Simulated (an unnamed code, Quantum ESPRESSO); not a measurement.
# 1T-GeS2, layer by layer, part 2 of 8

Aim: screening, gap and ionisation potential of 1T-GeS2 against the number of layers.

Quantum ESPRESSO 7.5; plane-wave DFT, RPBE, GBRV ultrasoft pseudopotentials made under PBE; geometry by the unnamed code with PAW datasets.

So far: The starting structure; Geometry from the unnamed code, 1 layer.

**3. Self-consistent run, 1 layer: no field**

The zero-field run is the reference. tefield and dipfield are on already, so that all runs share k-points and boundary.

Level of this step: plane-wave DFT, RPBE, GBRV ultrasoft pseudopotentials made under PBE (Quantum ESPRESSO 7.5). input_dft overrides the functional of the files.

File n1.f0.in:

```
&control
  prefix = 'n1.f0'
  outdir = './out'
  pseudo_dir = './pseudo'
  calculation = 'scf'
  tprnfor = .true.
  tefield = .true.
  dipfield = .true.
/
&system
  ibrav = 0
  nat = 3
  ntyp = 2
  ecutwfc = 40
  ecutrho = 200
  input_dft = 'rpbe'
  occupations = 'smearing'
  smearing = 'fd'
  degauss = 0.004
  edir = 3
  emaxpos = 0.97
  eopreg = 0.04
  eamp = 0.0
  nbnd = 17
/
&electrons
  conv_thr = 1e-09
  mixing_beta = 0.4
  electron_maxstep = 120
  mixing_mode = 'plain'
/
ATOMIC_SPECIES
  S   32.0600  s_pbe_v1.4.uspp.F.UPF
  Ge  72.6300  ge_pbe_v1.4.uspp.F.UPF
CELL_PARAMETERS angstrom
  3.44538027931212 -0.00000000000000 0.00000000000000
  -1.72269013965606 2.98378684758222 -0.00000000000000
  0.00000000000000 0.00000000000000 18.78885438200000
ATOMIC_POSITIONS crystal
  S   0.666666666667 0.333333333333 0.425678249977
  Ge  0.000000000000 0.000000000000 0.500000267507
  S   0.333333333333 0.666666666667 0.574321482516
K_POINTS automatic
  12 12 1 0 0 0
```

Run with:

```
$ OMP_NUM_THREADS=1 mpirun -n 4 pw.x -nk 4 -in n1.f0.in > n1.f0.out
```

What it wrote:

```text
Program PWSCF v.7.5 starts
[citation notice left out]

     Parallel version (MPI & OpenMP), running on       4 processor cores
     Number of MPI processes:                 4
     Threads/MPI process:                     1

     MPI processes distributed on     1 nodes
[...]
Current dimensions of program PWSCF are:
     Max number of different atomic species (ntypx) = 10
     Max number of k-points (npk) =  40000
     Max angular momentum in pseudopotentials (lmaxx) =  4
     Presently no symmetry can be used with electric field

     IMPORTANT: XC functional enforced from input :
     Exchange-correlation= RPBE
                           (   1   4  44   4   0   0   0)
     Any further DFT definition will be discarded
     Please, verify this is what you really want

     K-points division:     npool     =       4
     Subspace diagonalization in iterative solution of the eigenvalue problem:
     a serial algorithm will be used

     G-vector sticks info
     --------------------
     sticks:   dense  smooth     PW     G-vecs:    dense   smooth      PW
     Sum         583     463    151                62337    44441    8525

     Using Slab Decomposition

     bravais-lattice index     =            0
     lattice parameter (alat)  =       6.5108  a.u.
     unit-cell volume          =    1303.4725 (a.u.)^3
     number of atoms/cell      =            3
     number of atomic types    =            2
     number of electrons       =        26.00
     number of Kohn-Sham states=           17
     kinetic-energy cutoff     =      40.0000  Ry
     charge density cutoff     =     200.0000  Ry
     scf convergence threshold =      1.0E-09
     mixing beta               =       0.4000
     number of iterations used =            8  plain     mixing
     Exchange-correlation= RPBE
                           (   1   4  44   4   0   0   0)

     celldm(1)=   6.510825  celldm(2)=   0.000000  celldm(3)=   0.000000
     celldm(4)=   0.000000  celldm(5)=   0.000000  celldm(6)=   0.000000

     crystal axes: (cart. coord. in units of alat)
               a(1) = (   1.000000  -0.000000   0.000000 )
               a(2) = (  -0.500000   0.866025  -0.000000 )
               a(3) = (   0.000000   0.000000   5.453347 )

     reciprocal axes: (cart. coord. in units 2 pi/alat)
               b(1) = (  1.000000  0.577350 -0.000000 )
               b(2) = (  0.000000  1.154701 -0.000000 )
               b(3) = (  0.000000  0.000000  0.183374 )

     PseudoPot. # 1 for S  read from file:
     ./pseudo/s_pbe_v1.4.uspp.F.UPF
     Pseudo is Ultrasoft + core correction, Zval =  6.0
     Generated by new atomic code, or converted to UPF format
     Using radial grid of  907 points,  6 beta functions with:
                l(1) =   0
                l(2) =   0
                l(3) =   1
                l(4) =   1
                l(5) =   2
                l(6) =   2
     Q(r) pseudized with  8 coefficients,  rinner =    1.300   1.300   1.300
                                                       1.300   1.300

     PseudoPot. # 2 for Ge read from file:
     ./pseudo/ge_pbe_v1.4.uspp.F.UPF
     Pseudo is Ultrasoft + core correction, Zval = 14.0
     Generated by new atomic code, or converted to UPF format
     Using radial grid of  873 points,  6 beta functions with:
                l(1) =   0
                l(2) =   0
                l(3) =   1
                l(4) =   1
                l(5) =   2
                l(6) =   2
     Q(r) pseudized with  8 coefficients,  rinner =    1.400   1.400   1.400
                                                       1.400   1.400

     atomic species   valence    mass     pseudopotential
     S                 6.00    32.06000     S ( 1.00)
     Ge               14.00    72.63000     Ge( 1.00)

     No symmetry found

   Cartesian axes

     site n.     atom                  positions (alat units)
         1        S      tau(   1) = (   0.5000000   0.2886751   2.3213712  )
         2        Ge     tau(   2) = (   0.0000000   0.0000000   2.7266750  )
         3        S      tau(   3) = (  -0.0000000   0.5773503   3.1319744  )

     number of k points=    74  Fermi-Dirac smearing, width (Ry)=  0.0040
                       cart. coord. in units 2pi/alat
        k(    1) = (   0.0000000   0.0000000   0.0000000), wk =   0.0138889
        k(    2) = (   0.0000000   0.0962250   0.0000000), wk =   0.0277778
        k(    3) = (   0.0000000   0.1924501   0.0000000), wk =   0.0277778
        k(    4) = (   0.0000000   0.2886751   0.0000000), wk =   0.0277778
        k(    5) = (   0.0000000   0.3849002   0.0000000), wk =   0.0277778
        k(    6) = (   0.0000000   0.4811252   0.0000000), wk =   0.0277778
        k(    7) = (   0.0000000  -0.5773503   0.0000000), wk =   0.0138889
        k(    8) = (   0.0833333   0.0481125   0.0000000), wk =   0.0277778
        k(    9) = (   0.0833333   0.1443376   0.0000000), wk =   0.0277778
        k(   10) = (   0.0833333   0.2405626   0.0000000), wk =   0.0277778
[...]
k(   74) = (  -0.5000000  -0.8660254   0.0000000), wk =   0.0138889

     Dense  grid:    62337 G-vectors     FFT dimensions: (  30,  30, 160)

     Smooth grid:    44441 G-vectors     FFT dimensions: (  27,  27, 144)

     Initial potential from superposition of free atoms

     starting charge      25.9991, renormalised to      26.0000

     negative rho (up, down):  1.825E-04 0.000E+00

     Adding external electric field

     Computed dipole along edir(3) :
        Dipole               -0.0000 Ry au,         -0.0000 Debye
        Dipole field         -0.0000 Ry au,

        Potential amp.        0.0000 Ry
        Total length         34.0856 bohr

     Starting wfcs are   17 randomized atomic wfcs

     Self-consistent Calculation

     iteration #  1     ecut=    40.00 Ry     beta= 0.40
     Davidson diagonalization with overlap
     ethr =  1.00E-02,  avg # of iterations =  3.2

     Threshold (ethr) on eigenvalues was too large:
     Diagonalizing with lowered threshold

     Davidson diagonalization with overlap
     ethr =  3.88E-04,  avg # of iterations =  2.2

     negative rho (up, down):  8.218E-05 0.000E+00

     Adding external electric field

     Computed dipole along edir(3) :
        Dipole               -0.0001 Ry au,         -0.0002 Debye
        Dipole field         -0.0000 Ry au,

        Potential amp.        0.0001 Ry
        Total length         34.0856 bohr

     total energy              =    -262.05117487 Ry
     estimated scf accuracy    <       0.09716688 Ry

     iteration #  2     ecut=    40.00 Ry     beta= 0.40
[...]
negative rho (up, down):  2.982E-05 0.000E+00

[...]
Dipole                0.0002 Ry au,          0.0005 Debye
[...]
total energy              =    -262.06384660 Ry
     estimated scf accuracy    <       0.01576633 Ry

     iteration #  3     ecut=    40.00 Ry     beta= 0.40
[...]
negative rho (up, down):  2.536E-05 0.000E+00

[...]
Dipole               -0.0005 Ry au,         -0.0013 Debye
[...]
total energy              =    -262.06575877 Ry
     estimated scf accuracy    <       0.00331483 Ry

     iteration #  4     ecut=    40.00 Ry     beta= 0.40
[...]
negative rho (up, down):  5.141E-05 0.000E+00

[...]
Dipole                0.0028 Ry au,          0.0072 Debye
[...]
total energy              =    -262.06600951 Ry
     estimated scf accuracy    <       0.00055092 Ry

     iteration #  5     ecut=    40.00 Ry     beta= 0.40
[...]
negative rho (up, down):  4.120E-05 0.000E+00

[...]
Dipole               -0.0027 Ry au,         -0.0069 Debye
[...]
total energy              =    -262.06605341 Ry
     estimated scf accuracy    <       0.00004670 Ry

     iteration #  6     ecut=    40.00 Ry     beta= 0.40
[...]
negative rho (up, down):  4.052E-05 0.000E+00

[...]
Dipole                0.0001 Ry au,          0.0003 Debye
[...]
total energy              =    -262.06606171 Ry
     estimated scf accuracy    <       0.00003038 Ry

     iteration #  7     ecut=    40.00 Ry     beta= 0.40
[...]
negative rho (up, down):  4.227E-05 0.000E+00

[...]
Dipole                0.0001 Ry au,          0.0002 Debye
[...]
total energy              =    -262.06606680 Ry
     estimated scf accuracy    <       0.00000132 Ry

     iteration #  8     ecut=    40.00 Ry     beta= 0.40
[...]
negative rho (up, down):  4.382E-05 0.000E+00

[...]
Dipole               -0.0001 Ry au,         -0.0001 Debye
[...]
total energy              =    -262.06606723 Ry
     estimated scf accuracy    <       0.00000045 Ry

     iteration #  9     ecut=    40.00 Ry     beta= 0.40
[...]
negative rho (up, down):  4.497E-05 0.000E+00

[...]
Dipole                0.0000 Ry au,          0.0000 Debye
[...]
total energy              =    -262.06606734 Ry
     estimated scf accuracy    <       0.00000003 Ry

     iteration # 10     ecut=    40.00 Ry     beta= 0.40
[...]
negative rho (up, down):  4.574E-05 0.000E+00

[...]
Dipole                0.0000 Ry au,          0.0000 Debye
[...]
total energy              =    -262.06606735 Ry
     estimated scf accuracy    <          2.7E-09 Ry

     iteration # 11     ecut=    40.00 Ry     beta= 0.40
[...]
negative rho (up, down):  4.702E-05 0.000E+00

[...]
Dipole                0.0000 Ry au,          0.0000 Debye
[...]
End of self-consistent calculation

          k = 0.0000 0.0000 0.0000 (  5627 PWs)   bands (ev):

   -26.8746 -26.8746 -26.8477 -26.8433 -26.8433 -17.0597 -14.7230  -8.1100
    -3.5944  -2.9916  -2.9916  -2.6556  -2.6556  -0.1370   1.6543   2.4798
     2.4798

          k = 0.0000 0.0962 0.0000 (  5629 PWs)   bands (ev):

   -26.8759 -26.8732 -26.8467 -26.8442 -26.8432 -16.9663 -14.6586  -8.1134
    -3.8197  -3.5445  -3.3423  -2.9762  -2.5029   0.2144   2.0304   2.5184
     2.6718

          k = 0.0000 0.1925 0.0000 (  5589 PWs)   bands (ev):

   -26.8797 -26.8696 -26.8471 -26.8430 -26.8425 -16.6895 -14.4778  -8.1968
    -5.1216  -3.8869  -3.8181  -3.4431  -2.4651   0.2450   2.3193   3.1379
     3.3274

          k = 0.0000 0.2887 0.0000 (  5597 PWs)   bands (ev):

   -26.8854 -26.8655 -26.8502 -26.8406 -26.8383 -16.2418 -14.2241  -8.5952
    -6.1761  -4.6153  -4.4037  -3.3171  -2.5701  -0.3345   2.6614   3.6089
     3.6619

          k = 0.0000 0.3849 0.0000 (  5554 PWs)   bands (ev):

   -26.8915 -26.8628 -26.8531 -26.8373 -26.8335 -15.6535 -13.9930  -9.3762
    -6.8692  -5.0099  -4.8125  -3.2275  -2.7177  -0.9856   2.6845   3.4830
     3.8751

          k = 0.0000 0.4811 0.0000 (  5552 PWs)   bands (ev):

   -26.8961 -26.8617 -26.8552 -26.8341 -26.8299 -14.9981 -13.9512 -10.0997
    -7.3863  -5.0712  -4.9899  -3.2313  -2.8327  -1.4584   2.5344   3.4263
     3.9594

[...]
the Fermi energy is    -2.0150 ev

!    total energy              =    -262.06606734 Ry
     estimated scf accuracy    <          2.5E-10 Ry
     smearing contrib. (-TS)   =      -0.00000260 Ry
     internal energy E=F+TS    =    -262.06606474 Ry

     The total energy is F=E-TS. E is the sum of the following terms:
     one-electron contribution =   -1009.74416418 Ry
     hartree contribution      =     515.14961182 Ry
     xc contribution           =     -75.42848175 Ry
     ewald contribution        =     307.95696937 Ry
     electric field correction =       0.00000000 Ry

     convergence has been achieved in  11 iterations

     negative rho (up, down):  4.702E-05 0.000E+00

     Forces acting on atoms (cartesian axes, Ry/au):

     atom    1 type  1   force =    -0.00000015    0.00000003   -0.00396376
     atom    2 type  2   force =     0.00000035   -0.00000006   -0.00000607
     atom    3 type  1   force =    -0.00000020    0.00000003    0.00396983

     Total force =     0.005610     Total SCF correction =     0.000046

[...]
=------------------------------------------------------------------------------=
   JOB DONE.
=------------------------------------------------------------------------------=
[...]
[key lines of the parts left out:]
Dipole field          0.0000 Ry au,
```

This step gave:

| Property | Result |
| --- | --- |
| free energy | -3565.5905 eV |
| Fermi energy | -2.015 eV |
| dipole along the normal | 0 e·Å |
| valence top, on the run's zero | -2.465 eV |
| conduction bottom, on the run's zero | -1.626 eV |
| gap by band count | 0.8391 eV |

The run needed 11 iterations to bring the estimated error under 1e-09 Ry; the largest force on any atom, held or free, is 0.10 eV/Å.

**4. Potential by pp.x, 1 layer**

The vacuum level is read from the electrostatic potential (plot_num = 11), averaged over planes.

File n1.f0.pot.in:

```
&inputpp
  prefix = 'n1.f0'
  outdir = './out'
  filplot = 'n1.f0.pot.dat'
  plot_num = 11
/
```

Run with:

```
$ OMP_NUM_THREADS=1 mpirun -n 4 pp.x -in n1.f0.pot.in > n1.f0.pot.out
```

What it wrote:

```text
[banner, memory and clock lines left out]
Program POST-PROC v.7.5 starts

          URL

     ./out/n1.f0.save/

     IMPORTANT: XC functional enforced from input :
     Exchange-correlation= RPBE
                           (   1   4  44   4   0   0   0)
     Any further DFT definition will be discarded
     Please, verify this is what you really want

     negative rho (up, down):  4.702E-05 0.000E+00

     Adding external electric field

     Computed dipole along edir(3) :
        Dipole                0.0000 Ry au,          0.0000 Debye
        Dipole field          0.0000 Ry au,

        Potential amp.       -0.0000 Ry
        Total length         34.0856 bohr

     Calling punch_plot, plot_num =  11

     Adding external electric field

     Computed dipole along edir(3) :
        Dipole                0.0000 Ry au,          0.0000 Debye
        Dipole field          0.0000 Ry au,

        Potential amp.       -0.0000 Ry
        Total length         34.0856 bohr

     Writing data to file  n1.f0.pot.dat
     Message from routine chdens:
     namelist plot not found or invalid, exiting

Note: The following floating-point exceptions are signalling: IEEE_UNDERFLOW_FLAG
Note: The following floating-point exceptions are signalling: IEEE_UNDERFLOW_FLAG
```

Numbers from this step:

* slope of the potential above: 2.60e-5 eV/Å
* upper vacuum line continued to the top atoms, over the valence top: 6.415 eV
* slope of the potential below: -1.62e-5 eV/Å
* lower vacuum line continued to the bottom atoms, over the valence top: 6.415 eV
* vacuum level at the upper face over the valence top of the mesh: 6.415 eV
* vacuum level at the lower face over the valence top of the mesh: 6.415 eV

Electrostatic potential energy of an electron, with the sawtooth; zero at the highest filled level of the SCF mesh. Potential energy, planar mean against z:

```
z (Å)  potential energy, planar mean (eV)
  0.0                                6.42
  0.5                                6.42
  1.0                                6.42
  1.5                                6.42
  2.0                                6.42
  2.5                                6.42
  3.0                                6.42
  3.5                                6.42
  4.0                                6.42
  4.5                                6.41
  5.0                                6.41
  5.5                                6.40
  6.0                                6.33
  6.5                                6.00
  7.0                                4.43
  7.5                               -2.43
  8.0                               -10.4
  8.5                               -6.10
  9.0                               -6.97
  9.5                               -8.07
 10.0                               -5.52
 10.5                               -8.69
 11.0                               -8.38
 11.5                                1.65
 12.0                                5.40
 12.5                                6.20
 13.0                                6.37
 13.5                                6.40
 14.0                                6.41
 14.5                                6.41
 15.0                                6.42
 15.5                                6.42
 16.0                                6.42
 16.5                                6.42
 17.0                                6.42
 17.5                                6.42
 18.0                                6.42
 18.5                                6.42
```

**5. SCF with pw.x, 1 layer: field 0.1 V/Å**

eamp is the field in Hartree atomic units (1 a.u. = 51.42 V/Å). With dipfield on, it is the field in the vacuum beside an isolated sheet. The run starts from the density of the one before.

n1.f1.in, as its differences from the input of step 3:

```diff
@@ -1,3 +1,3 @@
 &control
-  prefix = 'n1.f0'
+  prefix = 'n1.f1'
   outdir = './out'
@@ -22,3 +22,3 @@
   eopreg = 0.04
-  eamp = 0.0
+  eamp = 0.00194469
   nbnd = 17
@@ -30,2 +30,3 @@
   mixing_mode = 'plain'
+  startingpot = 'file'
 /
```

Run with:

```
$ cp -r out/n1.f0.save out/n1.f1.save
$ OMP_NUM_THREADS=1 mpirun -n 4 pw.x -nk 4 -in n1.f1.in > n1.f1.out
```

What it wrote:

```text
[banner, memory and clock lines left out]
Program PWSCF v.7.5 starts
[...]
number of electrons       =        26.00
     number of Kohn-Sham states=           17
     kinetic-energy cutoff     =      40.0000  Ry
     charge density cutoff     =     200.0000  Ry
[...]
number of k points=    74  Fermi-Dirac smearing, width (Ry)=  0.0040
[...]
Dense  grid:    62337 G-vectors     FFT dimensions: (  30,  30, 160)
[...]
The initial density is read from file :
[...]
negative rho (up, down):  4.702E-05 0.000E+00
[...]
Starting wfcs are   17 randomized atomic wfcs
[...]
negative rho (up, down):  4.690E-05 0.000E+00
[...]
estimated scf accuracy    <       0.00580568 Ry
[...]
negative rho (up, down):  4.690E-05 0.000E+00
[...]
estimated scf accuracy    <       0.03754651 Ry
[...]
negative rho (up, down):  4.689E-05 0.000E+00
[...]
estimated scf accuracy    <       0.00001949 Ry
[...]
negative rho (up, down):  4.693E-05 0.000E+00
[...]
estimated scf accuracy    <       0.00000780 Ry
[...]
negative rho (up, down):  4.696E-05 0.000E+00
[...]
estimated scf accuracy    <       0.00000016 Ry
[...]
negative rho (up, down):  4.698E-05 0.000E+00
[...]
estimated scf accuracy    <       0.00000003 Ry
[...]
negative rho (up, down):  4.698E-05 0.000E+00
[...]
estimated scf accuracy    <          3.3E-09 Ry
[...]
negative rho (up, down):  4.699E-05 0.000E+00
[...]
estimated scf accuracy    <          1.5E-09 Ry
[...]
negative rho (up, down):  4.699E-05 0.000E+00
[...]
Computed dipole along edir(3) :
        Dipole                0.0505 Ry au,          0.1285 Debye
        Dipole field          0.0005 Ry au,
        E field amplitude [Ha a.u.]:  1.9447E-03
        Potential amp.        0.0994 Ry
        Total length         34.0856 bohr
[...]
the Fermi energy is    -2.0014 ev
!    total energy              =    -262.06616570 Ry
     estimated scf accuracy    <          1.3E-10 Ry
     smearing contrib. (-TS)   =      -0.00000260 Ry
     internal energy E=F+TS    =    -262.06616310 Ry
[...]
one-electron contribution =   -1009.74369154 Ry
     hartree contribution      =     515.14919397 Ry
     xc contribution           =     -75.42846296 Ry
     ewald contribution        =     307.95696937 Ry
     electric field correction =      -0.00017194 Ry
     convergence has been achieved in   9 iterations
     negative rho (up, down):  4.699E-05 0.000E+00
[...]
Total force =     0.005809     Total SCF correction =     0.000067
[...]
```

Numbers from this step:

| Item | Value |
| --- | --- |
| free energy | -3565.5918 eV |
| Fermi energy | -2.001 eV |
| dipole along the normal | 0.02675 e·Å |
| valence top, on the run's zero | -2.451 eV |
| conduction bottom, on the run's zero | -1.612 eV |

**6. Potential by pp.x, 1 layer**

File n1.f1.pot.in:

```
&inputpp
  prefix = 'n1.f1'
  outdir = './out'
  filplot = 'n1.f1.pot.dat'
  plot_num = 11
/
```

Run with:

```
$ OMP_NUM_THREADS=1 mpirun -n 4 pp.x -in n1.f1.pot.in > n1.f1.pot.out
```

Numbers from this step:

* slope of the potential above: 0.1000 eV/Å
* upper vacuum line continued to the top atoms, over the valence top: 6.320 eV
* slope of the potential below: 0.09998 eV/Å
* lower vacuum line continued to the bottom atoms, over the valence top: 6.512 eV

The slope in the vacuum is 0.100 eV/Å for an applied 0.10 V/Å, as it should be.

(Part 2 of 8 ends here.)

[Logs are printed without paths, hosts, clocks, repeated set-up lines and the standing remarks that a program may print on its own settings, such as how far it seeks lower states.]

[Hosts, paths, dates, database ids (printed as entryN), source tags and the programs' standing remarks are cut or masked in the printed files.]

[Maps of the electrostatic potential energy from the unnamed code leave out the sawtooth potential of an applied field or a dipole correction, so their vacuum need not be flat; planar profiles and work functions include it.]
